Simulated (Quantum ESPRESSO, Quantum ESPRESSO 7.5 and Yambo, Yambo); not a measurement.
## Excitons of WSe2 on ever denser meshes

Aim: follow the lowest exciton of WSe2 as the mesh is refined.

Program: Quantum ESPRESSO 7.5 and Yambo 5.3.0. Level of theory: PBE and many-body steps on it, plane waves. Results are calculated unless marked as measured.

## (1) The starting structure

The cell holds 3 atoms: 1 W and 2 Se. Cell: a = 3.322 Å, b = 3.322 Å, c = 16.000 Å, α = 90.0°, β = 90.0°, γ = 120.0°. Vacuum lies along c.

Structure file:

```cif
data_structure
_symmetry_space_group_name_H-M 'P 1'
_symmetry_Int_Tables_number 1
_cell_length_a 3.3223
_cell_length_b 3.3223
_cell_length_c 16.0000
_cell_angle_alpha 90.000
_cell_angle_beta 90.000
_cell_angle_gamma 120.000
_cell_volume 152.94
loop_
_atom_site_label
_atom_site_type_symbol
_atom_site_fract_x
_atom_site_fract_y
_atom_site_fract_z
_atom_site_occupancy
W1 W 0.33333 0.66667 0.50000 1
Se2 Se 0.66667 0.33333 0.60491 1
Se3 Se 0.66667 0.33333 0.39509 1
```

The structure was relaxed with PBE. The runs that relaxed it are not among those shown. Spin-orbit coupling is left out unless a step names it.

## (2) Empty states on the mesh, 6×6×1 mesh, 102 bands

This step: Quantum ESPRESSO 7.5; DFT, PBE, plane waves, norm-conserving pseudopotentials.

The sums over transitions need many empty states on a uniform mesh; this step solves for them.

The input, pw.in:

```
&control
  calculation = 'nscf'
  prefix = 'x'
  outdir = 'o'
  pseudo_dir = 'pseudo'
/
&system
  ibrav = 0
  nat = 3
  ntyp = 2
  ecutwfc = 104.0
  nbnd = 102
  force_symmorphic = .true.
/
&electrons
  conv_thr = 1e-9
  electron_maxstep = 80
  diago_full_acc = .true.
  diago_thr_init = 5e-6
/
ATOMIC_SPECIES
  W 183.84 W.upf
  Se 78.971 Se.upf
CELL_PARAMETERS angstrom
  3.3222560070 0.0000000002 0.0000000000
  -1.6611280037 2.8771580998 0.0000000000
  0.0000000000 0.0000000000 16.0000000000
ATOMIC_POSITIONS crystal
  W 0.3333333333 0.6666666667 0.5000000000
  Se 0.6666666667 0.3333333333 0.6049054834
  Se 0.6666666667 0.3333333333 0.3950945166
K_POINTS automatic
  6 6 1 0 0 0
```

Run with:

```bash
OMP_NUM_THREADS=1 mpirun -n 8 pw.x -nk 4 -in pw.in > pw.out
```

Output:

```text
Program PWSCF v.7.5 starts

     This program is part of the open-source Quantum ESPRESSO suite
     for quantum simulation of materials; please cite
         "P. Giannozzi et al., J. Phys.:Condens. Matter 21 395502 (2009);
         "P. Giannozzi et al., J. Phys.:Condens. Matter 29 465901 (2017);
         "P. Giannozzi et al., J. Chem. Phys. 152 154105 (2020);
     in publications or presentations arising from this work. More details at

     Atomic positions and unit cell read from directory:
     o/x.save/

     Message from routine setup:
[...]
29.4519  29.5131  29.5270  30.2912  30.5171  30.5735  31.0525  31.2068
    31.6869  31.9543  32.6840  32.7152  32.9301  33.6009  33.7085  33.7964
    33.9029  34.8369  35.2598  35.5557  35.6648  36.4219

          k = 0.0000-0.5774 0.0000 ( 18536 PWs)   bands (ev):

     [... further k-points ...]

     highest occupied, lowest unoccupied level (ev):     2.3671    3.9104

     XML data file, pseudopotentials, collected wavefunctions

=------------------------------------------------------------------------------=
   JOB DONE.
=------------------------------------------------------------------------------=
```

The job ended after 19 s (8 MPI ranks of Intel Xeon 6975P-C (Granite Rapids), shared host; peak memory 1.2 GiB).

This step gave:

```yaml
gap: 1.543 eV
k_of_the_valence_top: 0.3333, 0.3333, 0
k_of_the_conduction_bottom: 0.3333, 0.3333, 0
least_direct_gap: 1.543 eV
k_points_computed: 7
lowest_point_of_the_top_converged_band_above_the_valence_top: 31.69 eV
```

On this mesh the gap is 1.543 eV.

The density comes from a self-consistent run that is not shown.

## (3) Conversion and set-up

This step: Yambo 5.3.0; conversion and set-up on PBE, plane waves, norm-conserving pseudopotentials.

The states are converted to the many-body program's format and the q mesh is built.

Run with:

```bash
(cd o/x.save; p2y > p2y.log; mv SAVE ../..); yambo > setup.log
```

Output:

```text
 Yambo, version 5.3.0

 [02] CORE Variables Setup
 =========================

  [02.01] Unit cells
  ==================

  Cell kind             :  HCP
  Atoms in the cell     :  W  Se
  number of W  atoms    :  1
  number of Se atoms    :  2

  List of atomic masses
  Mass of W     :  183.8400
  Mass of Se    :  78.97100

  List of atomic coordinates    : [cc]
  W1       : -0.56587E-09   3.6247       15.118      order 1
  Se1       :   3.13908   1.81235  18.28969  order 2
  Se2       :   3.13908   1.81235  11.94593  order 3

[...]
BZ  Q-points                                      :   36

 K/Q-points units:
 rlu = crystal or reduced units; cc = cartesian coordinates; iku = interal k-units

 Q [1]          [rlu]:  0.000000  0.000000  0.000000
 Q [2]          [rlu]: -0.14892E-16  0.16667       0.0000
 Q [3]          [rlu]: -0.29784E-16  0.33333       0.0000
 Q [4]          [rlu]:  0.44676E-16 -0.50000       0.0000
 Q [5]          [rlu]:  0.166667  0.166667  0.000000
 Q [6]          [rlu]:  0.166667  0.333333  0.000000
 Q [7]          [rlu]:  0.333333  0.333333  0.000000

  [03.01] X indexes
  =================

   [03.01.01] Sigma indexes
   ========================

 [06] Game Over & Game summary
```

## (4) Screening and self-energy, 6×6×1 mesh, 102 bands, screening to 108.8 eV

G0W0 replaces the xc potential by the self-energy, built once from these orbitals. Only a window of levels is corrected, while the sums run over the empty bands that the input names.

This step: G0W0 on PBE, plane waves, norm-conserving pseudopotentials.

The input, gw1.in:

```
HF_and_locXC
gw0
dyson
ppa
em1d
rim_cut
rim_w
RandQpts= 3000000
RandGvec= 100 RL
CUTGeo= "slab z"
RandGvecW= 9 RL
EXXRLvcs= 104 Ry
VXCRLvcs= 416 Ry
Chimod= "HARTREE"
% BndsRnXp
 1 | 102 |
%
NGsBlkXp= 8 Ry
% LongDrXp
 1 | 1 | 0 |
%
% GbndRnge
 1 | 102 |
%
DysSolver= "n"
ExtendOut
PPAPntXp= 27.21138 eV
% QPkrange
 7 | 7 | 30 | 33 |
 1 | 1 | 30 | 33 |
%
```

Run with:

```bash
OMP_NUM_THREADS=2 mpirun -n 4 yambo -F gw1.in -J gw1 -C gw1 > gw1.log
```

Output:

```text
 Yambo, version 5.3.0

 [02] CORE Variables Setup
 =========================

  [... cell, symmetries and grids as in the set-up ...]

  [02.05] Energies & Occupations
  ==============================

  [X] === General ===
  [X] Electronic Temperature                        :  0.000000  0.000000 [eV K]
  [X] Bosonic    Temperature                        :  0.000000  0.000000 [eV K]
  [X] Finite Temperature mode                       : no
  [X] El. density                                   :  0.40539E+24 [cm-3]
[...]
QP @ state[ 1 ] b range                          :   30   33
  QP @ state[ 2 ] K range                          :   7   7
  QP @ state[ 2 ] b range                          :   30   33
  GF energies kind                                 : Perdew, Burke & Ernzerhof(X)+Perdew, Burke & Ernzerhof(C)
  GF WF`s kind                                     : Perdew, Burke & Ernzerhof(X)+Perdew, Burke & Ernzerhof(C)
  Xs energies kind                                 : Perdew, Burke & Ernzerhof(X)+Perdew, Burke & Ernzerhof(C)
  Xs WF`s kind                                     : Perdew, Burke & Ernzerhof(X)+Perdew, Burke & Ernzerhof(C)

 [14] Game Over & Game summary
```

This step gave:

```
G0W0 gap on the points computed              : 2.446 eV
starting gap on the mesh                     : 1.543 eV
k of the valence top                         : 0.3333, 0.3333, 0
k of the conduction bottom                   : 0.3333, 0.3333, 0
least direct G0W0 gap on the computed points : 2.446 eV
```

The gap on the mesh goes from 1.54 eV to 2.45 eV, a correction of +0.90 eV.

The gap opens by 0.903 eV; the next steps shift the empty bands rigidly by 0.903 eV. The exciton steps add spin-orbit coupling, which this shift does not hold.

## (5) Empty states on the mesh, 6×6×1 mesh, 98 bands

This step: Quantum ESPRESSO 7.5; DFT, PBE with spin-orbit coupling, plane waves, norm-conserving pseudopotentials.

Edit pw.in of step 2 so:

```diff
@@ -11,4 +11,6 @@
   ecutwfc = 104.0
-  nbnd = 102
+  nbnd = 98
   force_symmorphic = .true.
+  noncolin = .true.
+  lspinorb = .true.
 /
```

Run with:

```bash
OMP_NUM_THREADS=1 mpirun -n 8 pw.x -nk 4 -in pw.in > pw.out
```

Output:

```text
[banner, memory and clock lines left out]
Program PWSCF v.7.5 starts

     Atomic positions and unit cell read from directory:
     o/x.save/

     Message from routine setup:
     using ibrav=0 with symmetry is DISCOURAGED, use correct ibrav instead

     bravais-lattice index     =            0
     lattice parameter (alat)  =       6.2782  a.u.
     unit-cell volume          =    1032.0801 (a.u.)^3
     number of atoms/cell      =            3
     number of atomic types    =            2
     number of electrons       =        62.00
[...]
16.2637  16.2637

          k =-0.0000 0.3849 0.0000 ( 18462 PWs)   bands (ev):

  -205.4281-205.4281-205.4281-205.4281-148.9053-148.9053-148.9053-148.9053
  -143.0481-143.0481-143.0481-143.0481-143.0198-143.0198-143.0198-143.0198
[...]
11.3423  11.3423  11.8132  11.8132  13.1001  13.1001  13.2901  13.2901
    14.0543  14.0543  14.2268  14.2268  15.1283  15.1283  15.4428  15.4428
    15.5910  15.5910

          k = 0.0000-0.5774 0.0000 ( 18536 PWs)   bands (ev):

     [... further k-points ...]

     highest occupied, lowest unoccupied level (ev):     2.6194    3.8771

     XML data file, pseudopotentials, collected wavefunctions
```

The job ended after 67 s (8 MPI ranks; peak memory 2 GiB; 5.7 min of CPU time).

Numbers from this step:

```
gap                                                           : 1.258 eV
k of the valence top                                          : 0.3333, 0.3333, 0
k of the conduction bottom                                    : 0.3333, 0.3333, 0
least direct gap                                              : 1.258 eV
k points computed                                             : 7
lowest point of the top converged band, above the valence top : 12.31 eV
```

On this mesh the gap is 1.258 eV.

The density comes from a self-consistent run that is not shown, made with spin-orbit coupling and fully relativistic files.

## (6) Conversion and set-up

This step: Yambo 5.3.0; conversion and set-up on PBE with spin-orbit coupling, plane waves, norm-conserving pseudopotentials.

Run with:

```bash
(cd o/x.save; p2y > p2y.log; mv SAVE ../..); yambo > setup.log
```

Output:

```text
 Yambo, version 5.3.0

 [02] CORE Variables Setup
 =========================

  [02.01] Unit cells
  ==================

  Cell kind             :  HCP
  Atoms in the cell     :  W  Se
  number of W  atoms    :  1
  number of Se atoms    :  2

  List of atomic masses
  Mass of W     :  183.8400
  Mass of Se    :  78.97100

  List of atomic coordinates    : [cc]
  W1       : -0.56587E-09   3.6247       15.118      order 1
  Se1       :   3.13908   1.81235  18.28969  order 2
  Se2       :   3.13908   1.81235  11.94593  order 3

[...]
BZ  Q-points                                      :   36

 K/Q-points units:
 rlu = crystal or reduced units; cc = cartesian coordinates; iku = interal k-units

 Q [1]          [rlu]:  0.000000  0.000000  0.000000
 Q [2]          [rlu]: -0.14892E-16  0.16667       0.0000
 Q [3]          [rlu]: -0.29784E-16  0.33333       0.0000
 Q [4]          [rlu]:  0.44676E-16 -0.50000       0.0000
 Q [5]          [rlu]:  0.166667  0.166667  0.000000
 Q [6]          [rlu]:  0.166667  0.333333  0.000000
 Q [7]          [rlu]:  0.333333  0.333333  0.000000

  [03.01] X indexes
  =================

   [03.01.01] Sigma indexes
   ========================

 [06] Game Over & Game summary
```

(Continued in part 2 of 3.)

[Paths, hosts, dates, memory and timing lines, banners, echoed tables and standing remarks are left out of the program output.]

[Logs are printed without paths, hosts, clocks, repeated set-up lines and the standing remarks that a program may print on its own settings, such as how far it seeks lower states.]

[Runs of the session that timed out or met a known fault of the program may be left out.]

[Hosts, paths, dates, database ids (printed as entryN), source tags and the programs' standing remarks are cut or masked in the printed files.]
